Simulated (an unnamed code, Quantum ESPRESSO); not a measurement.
# 1T-NiSe2, 1 layer in an electric field, part 2 of 6

Wanted: polarisability and gap of 1T-NiSe2, 1 layer against a perpendicular field.

Quantum ESPRESSO 7.5; plane-wave DFT, PBE, GBRV ultrasoft pseudopotentials; geometry and cross-check by the unnamed code with PAW datasets.

So far: The starting structure; Relaxation with the unnamed code.

## Step 3: Ground state: no field

The zero-field run is the reference. tefield and dipfield are on already, so that all runs share k-points and boundary.

Level of this step: plane-wave DFT, PBE, GBRV ultrasoft pseudopotentials (Quantum ESPRESSO 7.5).

f0.in

```
&control
  prefix = 'f0'
  outdir = './out'
  pseudo_dir = './pseudo'
  calculation = 'scf'
  tprnfor = .true.
  tefield = .true.
  dipfield = .true.
/
&system
  ibrav = 0
  nat = 3
  ntyp = 2
  ecutwfc = 40
  ecutrho = 200
  occupations = 'smearing'
  smearing = 'fd'
  degauss = 0.004
  edir = 3
  emaxpos = 0.97
  eopreg = 0.04
  eamp = 0.0
/
&electrons
  conv_thr = 1e-09
  mixing_beta = 0.4
  electron_maxstep = 120
  mixing_mode = 'plain'
/
ATOMIC_SPECIES
  Se  78.9710  se_pbe_v1.uspp.F.UPF
  Ni  58.6934  ni_pbe_v1.4.uspp.F.UPF
CELL_PARAMETERS angstrom
  3.53627978156853 -0.00000000000000 -0.00000000000000
  -1.76813989078426 3.06250812572763 -0.00000000000000
  -0.00000000000000 -0.00000000000000 19.24148403220000
ATOMIC_POSITIONS crystal
  Se  0.666666666667 0.333333333333 0.435450465809
  Ni  0.000000000000 0.000000000000 0.500000007526
  Se  0.333333333333 0.666666666667 0.564549526666
K_POINTS automatic
  12 12 1 0 0 0
```

Command:

```console
> OMP_NUM_THREADS=1 mpirun -n 4 pw.x -nk 4 -in f0.in > f0.out
```

The log of the run:

```text
Program PWSCF v.7.5 starts
[citation notice left out]

     Parallel version (MPI & OpenMP), running on       4 processor cores
     Number of MPI processes:                 4
     Threads/MPI process:                     1

     MPI processes distributed on     1 nodes
[...]
Current dimensions of program PWSCF are:
     Max number of different atomic species (ntypx) = 10
     Max number of k-points (npk) =  40000
     Max angular momentum in pseudopotentials (lmaxx) =  4
     Presently no symmetry can be used with electric field

     K-points division:     npool     =       4
     Subspace diagonalization in iterative solution of the eigenvalue problem:
     a serial algorithm will be used

     G-vector sticks info
     --------------------
     sticks:   dense  smooth     PW     G-vecs:    dense   smooth      PW
     Sum         613     499    163                67003    48273    9139

     Using Slab Decomposition

     bravais-lattice index     =            0
     lattice parameter (alat)  =       6.6826  a.u.
     unit-cell volume          =    1406.2387 (a.u.)^3
     number of atoms/cell      =            3
     number of atomic types    =            2
     number of electrons       =        30.00
     number of Kohn-Sham states=           19
     kinetic-energy cutoff     =      40.0000  Ry
     charge density cutoff     =     200.0000  Ry
     scf convergence threshold =      1.0E-09
     mixing beta               =       0.4000
     number of iterations used =            8  plain     mixing
     Exchange-correlation=  SLA  PW   PBX  PBC
                           (   1   4   3   4   0   0   0)

     celldm(1)=   6.682600  celldm(2)=   0.000000  celldm(3)=   0.000000
     celldm(4)=   0.000000  celldm(5)=   0.000000  celldm(6)=   0.000000

     crystal axes: (cart. coord. in units of alat)
               a(1) = (   1.000000  -0.000000  -0.000000 )
               a(2) = (  -0.500000   0.866025  -0.000000 )
               a(3) = (  -0.000000  -0.000000   5.441166 )

     reciprocal axes: (cart. coord. in units 2 pi/alat)
               b(1) = (  1.000000  0.577350  0.000000 )
               b(2) = (  0.000000  1.154701  0.000000 )
               b(3) = (  0.000000  0.000000  0.183784 )

     PseudoPot. # 1 for Se read from file:
     ./pseudo/se_pbe_v1.uspp.F.UPF
     Pseudo is Ultrasoft + core correction, Zval =  6.0
     Generated by new atomic code, or converted to UPF format
     Using radial grid of  877 points,  6 beta functions with:
                l(1) =   0
                l(2) =   0
                l(3) =   1
                l(4) =   1
                l(5) =   2
                l(6) =   2
     Q(r) pseudized with  8 coefficients,  rinner =    1.300   1.300   1.300
                                                       1.300   1.300

     PseudoPot. # 2 for Ni read from file:
     ./pseudo/ni_pbe_v1.4.uspp.F.UPF
     Pseudo is Ultrasoft + core correction, Zval = 18.0
     Generated by new atomic code, or converted to UPF format
     Using radial grid of  865 points,  6 beta functions with:
                l(1) =   0
                l(2) =   0
                l(3) =   1
                l(4) =   1
                l(5) =   2
                l(6) =   2
     Q(r) pseudized with 10 coefficients,  rinner =    0.980   0.980   0.980
                                                       0.980   0.980

     atomic species   valence    mass     pseudopotential
     Se                6.00    78.97100     Se( 1.00)
     Ni               18.00    58.69340     Ni( 1.00)

     No symmetry found

   Cartesian axes

     site n.     atom                  positions (alat units)
         1        Se     tau(   1) = (   0.5000000   0.2886751   2.3693581  )
         2        Ni     tau(   2) = (   0.0000000   0.0000000   2.7205829  )
         3        Se     tau(   3) = (  -0.0000000   0.5773503   3.0718075  )

     number of k points=    74  Fermi-Dirac smearing, width (Ry)=  0.0040
                       cart. coord. in units 2pi/alat
        k(    1) = (   0.0000000   0.0000000   0.0000000), wk =   0.0138889
        k(    2) = (   0.0000000   0.0962250   0.0000000), wk =   0.0277778
        k(    3) = (   0.0000000   0.1924501   0.0000000), wk =   0.0277778
        k(    4) = (   0.0000000   0.2886751   0.0000000), wk =   0.0277778
        k(    5) = (   0.0000000   0.3849002   0.0000000), wk =   0.0277778
        k(    6) = (   0.0000000   0.4811252   0.0000000), wk =   0.0277778
        k(    7) = (   0.0000000  -0.5773503   0.0000000), wk =   0.0138889
        k(    8) = (   0.0833333   0.0481125   0.0000000), wk =   0.0277778
        k(    9) = (   0.0833333   0.1443376   0.0000000), wk =   0.0277778
        k(   10) = (   0.0833333   0.2405626   0.0000000), wk =   0.0277778
[...]
k(   74) = (  -0.5000000  -0.8660254   0.0000000), wk =   0.0138889

     Dense  grid:    67003 G-vectors     FFT dimensions: (  32,  32, 180)

     Smooth grid:    48273 G-vectors     FFT dimensions: (  27,  27, 150)

     Check: negative core charge=   -0.000003

     Initial potential from superposition of free atoms

     starting charge      27.9999, renormalised to      30.0000

     negative rho (up, down):  1.066E-03 0.000E+00

     Adding external electric field

     Computed dipole along edir(3) :
        Dipole               -0.0000 Ry au,         -0.0000 Debye
        Dipole field         -0.0000 Ry au,

        Potential amp.        0.0000 Ry
        Total length         34.9067 bohr

     Starting wfcs are   21 randomized atomic wfcs

     Self-consistent Calculation

     iteration #  1     ecut=    40.00 Ry     beta= 0.40
     Davidson diagonalization with overlap
     ethr =  1.00E-02,  avg # of iterations =  8.7

     Adding external electric field

     Computed dipole along edir(3) :
        Dipole                0.0282 Ry au,          0.0716 Debye
        Dipole field          0.0003 Ry au,

        Potential amp.       -0.0176 Ry
        Total length         34.9067 bohr

     total energy              =    -406.03180388 Ry
     estimated scf accuracy    <      48.85774729 Ry

     iteration #  2     ecut=    40.00 Ry     beta= 0.40
[...]
Dipole                0.0022 Ry au,          0.0055 Debye
[...]
total energy              =    -430.53152710 Ry
     estimated scf accuracy    <       0.05604457 Ry

     iteration # 11     ecut=    40.00 Ry     beta= 0.40
[...]
negative rho (up, down):  1.089E-03 0.000E+00

[...]
Dipole                0.0004 Ry au,          0.0010 Debye
[...]
total energy              =    -430.53575733 Ry
     estimated scf accuracy    <       0.00325242 Ry

     iteration # 12     ecut=    40.00 Ry     beta= 0.40
[...]
negative rho (up, down):  1.273E-03 0.000E+00

[...]
Dipole               -0.0014 Ry au,         -0.0035 Debye
[...]
total energy              =    -430.53046761 Ry
     estimated scf accuracy    <       0.02626775 Ry

     iteration # 13     ecut=    40.00 Ry     beta= 0.40
[...]
negative rho (up, down):  1.162E-03 0.000E+00

[...]
Dipole                0.0003 Ry au,          0.0008 Debye
[...]
total energy              =    -430.53392965 Ry
     estimated scf accuracy    <       0.00607422 Ry

     iteration # 14     ecut=    40.00 Ry     beta= 0.40
[...]
negative rho (up, down):  1.165E-03 0.000E+00

[...]
Dipole                0.0000 Ry au,          0.0000 Debye
[...]
total energy              =    -430.53440777 Ry
     estimated scf accuracy    <       0.00000620 Ry

     iteration # 15     ecut=    40.00 Ry     beta= 0.40
[...]
negative rho (up, down):  1.165E-03 0.000E+00

[...]
Dipole                0.0001 Ry au,          0.0002 Debye
[...]
total energy              =    -430.53442241 Ry
     estimated scf accuracy    <       0.00000776 Ry

     iteration # 16     ecut=    40.00 Ry     beta= 0.40
[...]
negative rho (up, down):  1.176E-03 0.000E+00

[...]
Dipole                0.0000 Ry au,          0.0000 Debye
[...]
total energy              =    -430.53442264 Ry
     estimated scf accuracy    <       0.00000086 Ry

     iteration # 17     ecut=    40.00 Ry     beta= 0.40
[...]
negative rho (up, down):  1.177E-03 0.000E+00

[...]
Dipole                0.0000 Ry au,          0.0000 Debye
[...]
total energy              =    -430.53442276 Ry
     estimated scf accuracy    <       0.00000002 Ry

     iteration # 18     ecut=    40.00 Ry     beta= 0.40
[...]
negative rho (up, down):  1.177E-03 0.000E+00

[...]
Dipole                0.0000 Ry au,          0.0000 Debye
[...]
total energy              =    -430.53442280 Ry
     estimated scf accuracy    <       0.00000003 Ry

     iteration # 19     ecut=    40.00 Ry     beta= 0.40
[...]
negative rho (up, down):  1.176E-03 0.000E+00

[...]
Dipole                0.0000 Ry au,          0.0000 Debye
[...]
total energy              =    -430.53442279 Ry
     estimated scf accuracy    <          1.7E-09 Ry

     iteration # 20     ecut=    40.00 Ry     beta= 0.40
[...]
negative rho (up, down):  1.176E-03 0.000E+00

[...]
Dipole                0.0000 Ry au,          0.0000 Debye
[...]
total energy              =    -430.53442279 Ry
     estimated scf accuracy    <          2.4E-09 Ry

     iteration # 21     ecut=    40.00 Ry     beta= 0.40
[...]
negative rho (up, down):  1.176E-03 0.000E+00

[...]
Dipole                0.0000 Ry au,          0.0000 Debye
[...]
End of self-consistent calculation

          k = 0.0000 0.0000 0.0000 (  6025 PWs)   bands (ev):

  -105.2618 -65.6641 -65.6641 -65.6206 -16.0631 -14.1185  -6.2685  -5.3117
    -5.3117  -3.7052  -3.7052  -2.8664  -2.1256  -1.2354  -1.2354   0.3206
     0.3206   2.9137   3.3190

          k = 0.0000 0.0962 0.0000 (  6041 PWs)   bands (ev):

  -105.2618 -65.6643 -65.6642 -65.6206 -15.9849 -14.0869  -6.1968  -5.4162
    -5.2854  -3.7789  -3.7467  -2.9530  -2.0012  -1.6123  -1.3547  -0.0682
     0.2847   3.0600   3.4256

          k = 0.0000 0.1925 0.0000 (  6019 PWs)   bands (ev):

  -105.2618 -65.6647 -65.6643 -65.6205 -15.7575 -14.0023  -6.0010  -5.6755
    -5.2119  -4.1311  -3.8471  -3.2035  -2.2343  -1.6889  -1.6874  -0.8296
     0.2212   3.4179   3.7019

          k = 0.0000 0.2887 0.0000 (  5990 PWs)   bands (ev):

  -105.2617 -65.6652 -65.6644 -65.6204 -15.4037 -13.8966  -6.0596  -5.7598
    -5.1113  -4.7899  -3.9447  -3.3823  -2.6383  -2.1522  -1.9228  -0.9873
     0.1774   3.8144   4.1115

          k = 0.0000 0.3849 0.0000 (  6004 PWs)   bands (ev):

  -105.2617 -65.6658 -65.6645 -65.6203 -14.9696 -13.8237  -6.6195  -5.8266
    -5.0220  -4.9232  -3.9579  -3.4591  -3.0970  -2.6533  -2.4295  -0.6423
     0.1550   3.5436   4.5850

          k = 0.0000 0.4811 0.0000 (  6008 PWs)   bands (ev):

  -105.2617 -65.6662 -65.6646 -65.6203 -14.5371 -13.8464  -7.1992  -5.9558
    -4.9775  -4.7226  -3.8236  -3.4856  -3.3828  -3.1211  -2.8336  -0.3942
     0.1450   3.2501   4.8823

[...]
the Fermi energy is    -1.1644 ev

!    total energy              =    -430.53442279 Ry
     estimated scf accuracy    <          2.2E-10 Ry
     smearing contrib. (-TS)   =      -0.00026726 Ry
     internal energy E=F+TS    =    -430.53415553 Ry

     The total energy is F=E-TS. E is the sum of the following terms:
     one-electron contribution =   -1516.37546223 Ry
     hartree contribution      =     759.55761420 Ry
     xc contribution           =     -94.87476687 Ry
     ewald contribution        =     421.15845936 Ry
     electric field correction =       0.00000000 Ry

     convergence has been achieved in  21 iterations

     negative rho (up, down):  1.176E-03 0.000E+00

     Forces acting on atoms (cartesian axes, Ry/au):

     atom    1 type  1   force =    -0.00000000    0.00000004   -0.00112450
     atom    2 type  2   force =    -0.00000003   -0.00000006    0.00000685
     atom    3 type  1   force =     0.00000003    0.00000003    0.00111765

     Total force =     0.001585     Total SCF correction =     0.000028

[...]
=------------------------------------------------------------------------------=
   JOB DONE.
=------------------------------------------------------------------------------=
[key lines of the parts left out:]
Dipole field          0.0000 Ry au,
```

This step gave:

- free energy: -5857.7192 eV
- energy at zero smearing: -5857.7174 eV
- Fermi energy: -1.164 eV
- dipole along the normal: 0 e·Å
- valence top, on the run's zero: -1.235 eV
- conduction bottom, on the run's zero: -0.9953 eV
- gap by band count: 0.2401 eV

The run needed 21 iterations to bring the estimated error under 1e-09 Ry; the largest force on any atom, held or free, is 0.03 eV/Å.

## Step 4: Potential by pp.x

plot_num = 11 writes the bare and Hartree potential. It leaves out exchange and correlation, which fade slowly, so it flattens close to the surface.

f0.pot.in

```
&inputpp
  prefix = 'f0'
  outdir = './out'
  filplot = 'f0.pot.dat'
  plot_num = 11
/
```

Command:

```console
> OMP_NUM_THREADS=1 mpirun -n 4 pp.x -in f0.pot.in > f0.pot.out
```

Numbers from this step:

```
slope of the potential above                                          : 8.91e-5 eV/Å
upper vacuum line continued to the top atoms, over the valence top    : 5.031 eV
slope of the potential below                                          : -8.23e-5 eV/Å
lower vacuum line continued to the bottom atoms, over the valence top : 5.031 eV
vacuum level at the upper face over the valence top of the mesh       : 5.031 eV
vacuum level at the lower face over the valence top of the mesh       : 5.031 eV
```

The vacuum is flat to 0.1 meV/Å, so its level is well defined. Inside the slab the curve depends on the local part of the pseudopotentials; only the vacuum level has a meaning of its own.

(Part 2 of 6 ends here.)

[Logs are printed without paths, hosts, clocks, repeated set-up lines and the standing remarks that a program may print on its own settings, such as how far it seeks lower states.]

[Hosts, paths, dates, database ids (printed as entryN), source tags and the programs' standing remarks are cut or masked in the printed files.]

[Maps of the electrostatic potential energy from the unnamed code leave out the sawtooth potential of an applied field or a dipole correction, so their vacuum need not be flat; planar profiles and work functions include it.]
